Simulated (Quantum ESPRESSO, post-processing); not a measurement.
# 1T-ZrS2 on 1T-SnS2, AA stacking: a series in the field along the normal, part 4 of 4

What law, if any, do the results for 1T-ZrS2 on 1T-SnS2, AA stacking follow against the field along the normal?

Quantum ESPRESSO 7.5; plane-wave DFT, PBE, GBRV ultrasoft pseudopotentials.

So far. Step 2 (Relaxing cell and ions of the reference):  The last row is no step: it is a fresh SCF in the final cell with a new plane-wave basis, +10 meV from the row before. Step 5 (Band structure, 0 V/Å): Along this path the valence top lies at Γ and the conduction bottom at M.

### 7. SCF with pw.x, 0.4 V/Å

Input file m9.scf.in:

```
&control
  prefix = 'm9.scf'
  outdir = './out'
  pseudo_dir = './pseudo'
  calculation = 'scf'
  tprnfor = .true.
  tefield = .true.
  dipfield = .true.
/
&system
  ibrav = 0
  nat = 6
  ntyp = 3
  ecutwfc = 40
  ecutrho = 200
  occupations = 'smearing'
  smearing = 'fd'
  degauss = 0.002
  edir = 3
  emaxpos = 0.97
  eopreg = 0.04
  eamp = 0.00777876
  nbnd = 31
/
&electrons
  conv_thr = 1e-09
  mixing_beta = 0.4
  electron_maxstep = 120
  mixing_mode = 'plain'
  startingpot = 'file'
/
ATOMIC_SPECIES
  S   32.0600  s_pbe_v1.4.uspp.F.UPF
  Sn  118.7100  sn_pbe_v1.4.uspp.F.UPF
  Zr  91.2240  zr_pbe_v1.uspp.F.UPF
CELL_PARAMETERS angstrom
  3.64549493600000 0.00000000000000 0.00000000000000
  -1.82274746800000 3.15709122400000 0.00000000000000
  0.00000000000000 0.00000000000000 25.16597097300000
ATOMIC_POSITIONS crystal
  S   0.666666666700 0.333333333300 0.311944992700
  Sn  0.000000000000 0.000000000000 0.371162005100
  S   0.333333333300 0.666666666700 0.430264647300
  S   0.666666666700 0.333333333300 0.544411380200
  Zr  0.000000000000 0.000000000000 0.602321053900
  S   0.333333333300 0.666666666700 0.660286199700
K_POINTS automatic
  12 12 1 0 0 0
```

Command:

```bash
> cp -r out/m0.scf.save out/m9.scf.save
> OMP_NUM_THREADS=1 mpirun -n 4 pw.x -nk 4 -in m9.scf.in > m9.scf.out
```

Log:

```text
[banner, memory and clock lines left out]
Program PWSCF v.7.5 starts
[...]
number of electrons       =        50.00
     number of Kohn-Sham states=           31
     kinetic-energy cutoff     =      40.0000  Ry
     charge density cutoff     =     200.0000  Ry
[...]
number of k points=    74  Fermi-Dirac smearing, width (Ry)=  0.0020
[...]
Dense  grid:    93455 G-vectors     FFT dimensions: (  32,  32, 216)
[...]
The initial density is read from file :
[...]
negative rho (up, down):  6.384E-02 0.000E+00
[...]
Starting wfcs are   38 randomized atomic wfcs
[...]
negative rho (up, down):  6.380E-02 0.000E+00
[...]
estimated scf accuracy    <       1.64410272 Ry
[...]
negative rho (up, down):  6.353E-02 0.000E+00
[...]
estimated scf accuracy    <     700.58104617 Ry
[...]
negative rho (up, down):  6.352E-02 0.000E+00
[...]
estimated scf accuracy    <       0.28138037 Ry
[...]
negative rho (up, down):  6.353E-02 0.000E+00
[...]
estimated scf accuracy    <       0.03599212 Ry
[...]
negative rho (up, down):  6.355E-02 0.000E+00
[...]
estimated scf accuracy    <       0.02171911 Ry
[...]
negative rho (up, down):  6.360E-02 0.000E+00
[...]
estimated scf accuracy    <       0.01920801 Ry
[...]
negative rho (up, down):  6.364E-02 0.000E+00
[...]
estimated scf accuracy    <       0.01473703 Ry
[...]
negative rho (up, down):  6.366E-02 0.000E+00
[...]
estimated scf accuracy    <       0.01149365 Ry
[...]
negative rho (up, down):  6.367E-02 0.000E+00
[...]
estimated scf accuracy    <       0.00906399 Ry
[...]
negative rho (up, down):  6.371E-02 0.000E+00
[...]
estimated scf accuracy    <       0.00629492 Ry
[...]
negative rho (up, down):  6.464E-02 0.000E+00
[...]
estimated scf accuracy    <       0.00260091 Ry
[...]
negative rho (up, down):  6.405E-02 0.000E+00
[...]
estimated scf accuracy    <       0.00007300 Ry
[...]
negative rho (up, down):  6.390E-02 0.000E+00
[...]
estimated scf accuracy    <       0.00000802 Ry
[...]
negative rho (up, down):  6.388E-02 0.000E+00
[...]
estimated scf accuracy    <       0.00000323 Ry
[...]
negative rho (up, down):  6.386E-02 0.000E+00
[...]
estimated scf accuracy    <       0.00000057 Ry
[...]
negative rho (up, down):  6.384E-02 0.000E+00
[...]
estimated scf accuracy    <       0.00000008 Ry
[...]
negative rho (up, down):  6.384E-02 0.000E+00
[...]
estimated scf accuracy    <       0.00000005 Ry
[...]
negative rho (up, down):  6.384E-02 0.000E+00
[...]
estimated scf accuracy    <       0.00000001 Ry
[...]
negative rho (up, down):  6.384E-02 0.000E+00
[...]
estimated scf accuracy    <          6.3E-09 Ry
[...]
negative rho (up, down):  6.384E-02 0.000E+00
[...]
estimated scf accuracy    <          1.1E-09 Ry
[...]
negative rho (up, down):  6.384E-02 0.000E+00
[...]
Computed dipole along edir(3) :
        Dipole                0.4666 Ry au,          1.1860 Debye
        Dipole field          0.0030 Ry au,
        E field amplitude [Ha a.u.]:  7.7788E-03
        Potential amp.        0.4364 Ry
        Total length         45.6545 bohr
[...]
the Fermi energy is     0.3824 ev
!    total energy              =    -355.20994263 Ry
     estimated scf accuracy    <          3.1E-11 Ry
     smearing contrib. (-TS)   =      -0.00000000 Ry
     internal energy E=F+TS    =    -355.20994263 Ry
[...]
one-electron contribution =   -2099.40333093 Ry
     hartree contribution      =    1060.19452694 Ry
     xc contribution           =     -94.66964452 Ry
     ewald contribution        =     778.67436524 Ry
     electric field correction =      -0.00585936 Ry
     convergence has been achieved in  21 iterations
     negative rho (up, down):  6.384E-02 0.000E+00
[...]
Total force =     0.011490     Total SCF correction =     0.000022
[...]
```

The job ended after 4.6 min (4 MPI ranks of Arm Neoverse V1, shared host; peak memory 0.96 GiB; 18 min of CPU time).

Numbers from this step:

| Property | Result |
| --- | --- |
| free energy | -4832.8775 eV |
| Fermi energy | 0.3824 eV |
| dipole along the normal | 0.2469 e·Å |
| valence top, on the run's zero | -0.04662 eV |
| conduction bottom, on the run's zero | 0.8235 eV |
| gap by band count | 0.8701 eV |

### 8. SCF with pw.x, -0.4 V/Å

m10.scf.in, as its differences from the input of step 7:

```diff
@@ -1,3 +1,3 @@
 &control
-  prefix = 'm9.scf'
+  prefix = 'm10.scf'
   outdir = './out'
@@ -21,3 +21,3 @@
   eopreg = 0.04
-  eamp = 0.00777876
+  eamp = -0.00777876
   nbnd = 31
```

Command:

```bash
> cp -r out/m0.scf.save out/m10.scf.save
> OMP_NUM_THREADS=1 mpirun -n 4 pw.x -nk 4 -in m10.scf.in > m10.scf.out
```

Log:

```text
[banner, memory and clock lines left out]
Program PWSCF v.7.5 starts
[...]
number of electrons       =        50.00
     number of Kohn-Sham states=           31
     kinetic-energy cutoff     =      40.0000  Ry
     charge density cutoff     =     200.0000  Ry
[...]
number of k points=    74  Fermi-Dirac smearing, width (Ry)=  0.0020
[...]
Dense  grid:    93455 G-vectors     FFT dimensions: (  32,  32, 216)
[...]
The initial density is read from file :
[...]
negative rho (up, down):  6.384E-02 0.000E+00
[...]
Starting wfcs are   38 randomized atomic wfcs
[...]
negative rho (up, down):  6.329E-02 0.000E+00
[...]
estimated scf accuracy    <       4.98088777 Ry
[...]
negative rho (up, down):  6.254E-02 0.000E+00
[...]
estimated scf accuracy    <    2182.46988212 Ry
[...]
negative rho (up, down):  6.276E-02 0.000E+00
[...]
estimated scf accuracy    <      17.61312402 Ry
[...]
negative rho (up, down):  6.296E-02 0.000E+00
[...]
estimated scf accuracy    <       0.17384345 Ry
[...]
negative rho (up, down):  6.301E-02 0.000E+00
[...]
estimated scf accuracy    <       0.06678219 Ry
[...]
negative rho (up, down):  6.318E-02 0.000E+00
[...]
estimated scf accuracy    <       0.03778788 Ry
[...]
negative rho (up, down):  6.335E-02 0.000E+00
[...]
estimated scf accuracy    <       0.01407469 Ry
[...]
negative rho (up, down):  6.343E-02 0.000E+00
[...]
estimated scf accuracy    <       0.00945502 Ry
[...]
negative rho (up, down):  6.349E-02 0.000E+00
[...]
estimated scf accuracy    <       0.00710733 Ry
[...]
negative rho (up, down):  6.367E-02 0.000E+00
[...]
estimated scf accuracy    <       0.00540111 Ry
[...]
negative rho (up, down):  6.377E-02 0.000E+00
[...]
estimated scf accuracy    <       0.00275620 Ry
[...]
negative rho (up, down):  6.386E-02 0.000E+00
[...]
estimated scf accuracy    <       0.00023474 Ry
[...]
negative rho (up, down):  6.384E-02 0.000E+00
[...]
estimated scf accuracy    <       0.00047580 Ry
[...]
negative rho (up, down):  6.384E-02 0.000E+00
[...]
estimated scf accuracy    <       0.00002230 Ry
[...]
negative rho (up, down):  6.384E-02 0.000E+00
[...]
estimated scf accuracy    <       0.00000121 Ry
[...]
negative rho (up, down):  6.383E-02 0.000E+00
[...]
estimated scf accuracy    <       0.00000022 Ry
[...]
negative rho (up, down):  6.383E-02 0.000E+00
[...]
estimated scf accuracy    <       0.00000010 Ry
[...]
negative rho (up, down):  6.383E-02 0.000E+00
[...]
estimated scf accuracy    <       0.00000002 Ry
[...]
negative rho (up, down):  6.383E-02 0.000E+00
[...]
estimated scf accuracy    <          1.8E-09 Ry
[...]
negative rho (up, down):  6.383E-02 0.000E+00
[...]
estimated scf accuracy    <          1.1E-09 Ry
[...]
negative rho (up, down):  6.383E-02 0.000E+00
[...]
Computed dipole along edir(3) :
        Dipole               -0.4614 Ry au,         -1.1728 Debye
        Dipole field         -0.0030 Ry au,
        E field amplitude [Ha a.u.]: -7.7788E-03
        Potential amp.       -0.4394 Ry
        Total length         45.6545 bohr
[...]
the Fermi energy is     0.2176 ev
!    total energy              =    -355.20986021 Ry
     estimated scf accuracy    <          6.7E-11 Ry
     smearing contrib. (-TS)   =      -0.00000000 Ry
     internal energy E=F+TS    =    -355.20986021 Ry
[...]
one-electron contribution =   -2099.27316731 Ry
     hartree contribution      =    1060.06463674 Ry
     xc contribution           =     -94.66988530 Ry
     ewald contribution        =     778.67436524 Ry
     electric field correction =      -0.00580960 Ry
     convergence has been achieved in  21 iterations
     negative rho (up, down):  6.383E-02 0.000E+00
[...]
Total force =     0.011094     Total SCF correction =     0.000027
[...]
```

It took 4.8 min on 4 MPI ranks; peak memory 0.95 GiB; 19 min of CPU time.

Read from the output:

- free energy: -4832.8764 eV
- Fermi energy: 0.2176 eV
- dipole along the normal: -0.2442 e·Å
- valence top, on the run's zero: -0.2966 eV
- conduction bottom, on the run's zero: 0.7015 eV
- gap by band count: 0.9981 eV

### 9. The series side by side

The series in one table, energies over the lowest:

```
the field along the normal  dipole (e Å)  gap along the path (eV)  upper vacuum line at the top atoms, over the zero (eV)  lower vacuum line at the bottom atoms, over the zero (eV)  energy (eV)
                  -0.4 V/Å       -0.2442                   0.9917                                                   6.723                                                      6.391       0.0011
                  -0.3 V/Å       -0.1827                    1.065                                                     6.7                                                      6.457       0.0225
                  -0.2 V/Å       -0.1212                    1.064                                                   6.611                                                      6.459       0.0377
                  -0.1 V/Å      -0.05996                    1.056                                                   6.521                                                      6.455       0.0467
                 -0.05 V/Å      -0.02921                     1.05                                                   6.475                                                      6.454       0.0489
                     0 V/Å      0.001457                    1.042                                                   6.429                                                      6.452       0.0496
                  0.05 V/Å         0.032                    1.032                                                   6.385                                                       6.45       0.0488
                   0.1 V/Å       0.06281                    1.019                                                   6.338                                                      6.449       0.0464
                   0.2 V/Å        0.1241                   0.9842                                                   6.249                                                      6.447       0.0371
                   0.3 V/Å        0.1855                   0.9341                                                    6.16                                                      6.446       0.0216
                   0.4 V/Å        0.2469                   0.8702                                                   6.072                                                      6.447       0.0000
```

### 10. Worked from the printed numbers

4πα/A = 180.95 × 0.6135 e Å²/V / 11.509 Å² = 9.65 Å.

In linear response the energy changes by −(p₀ + p)E/2: at 0.2 V/Å, −(0.0015 + 0.1241) × 0.2/2 = -0.0126 eV; the runs give -0.0125 eV.

### 11. Results

- 4πα/A from the weak fields: 9.65 Å
- gap along the path, at -0.4 V/Å and at 0.4 V/Å: 0.99, 0.87 eV
- upper vacuum line at the top atoms, over the zero, at -0.4 V/Å and at 0.4 V/Å: 6.72, 6.07 eV
- lower vacuum line at the bottom atoms, over the zero, at -0.4 V/Å and at 0.4 V/Å: 6.39, 6.45 eV

The series holds 11 members; 4πα/A from the weak fields: 9.65 Å (PBE, GBRV ultrasoft). The strongest fields leave the weak-field line by 0.1 % of the induced dipole. From -0.4 V/Å to 0.4 V/Å the gap along the path goes from 0.99 to 0.87 eV by way of 1.06 at -0.3 V/Å. From -0.4 V/Å to 0.4 V/Å the upper vacuum line at the top atoms, over the zero falls from 6.72 to 6.07 eV. From -0.4 V/Å to 0.4 V/Å the lower vacuum line at the bottom atoms, over the zero stays within 0.068 eV. Ions are held; semilocal gaps are too small; in strong fields empty levels can belong to the vacuum; one stacking. The layers share one strained lattice.

[Logs are printed without paths, hosts, clocks, repeated set-up lines and the standing remarks that a program may print on its own settings, such as how far it seeks lower states.]

[Hosts, paths, dates, database ids (printed as entryN), source tags and the programs' standing remarks are cut or masked in the printed files.]

[Maps of the electrostatic potential energy from the unnamed code leave out the sawtooth potential of an applied field or a dipole correction, so their vacuum need not be flat; planar profiles and work functions include it.]
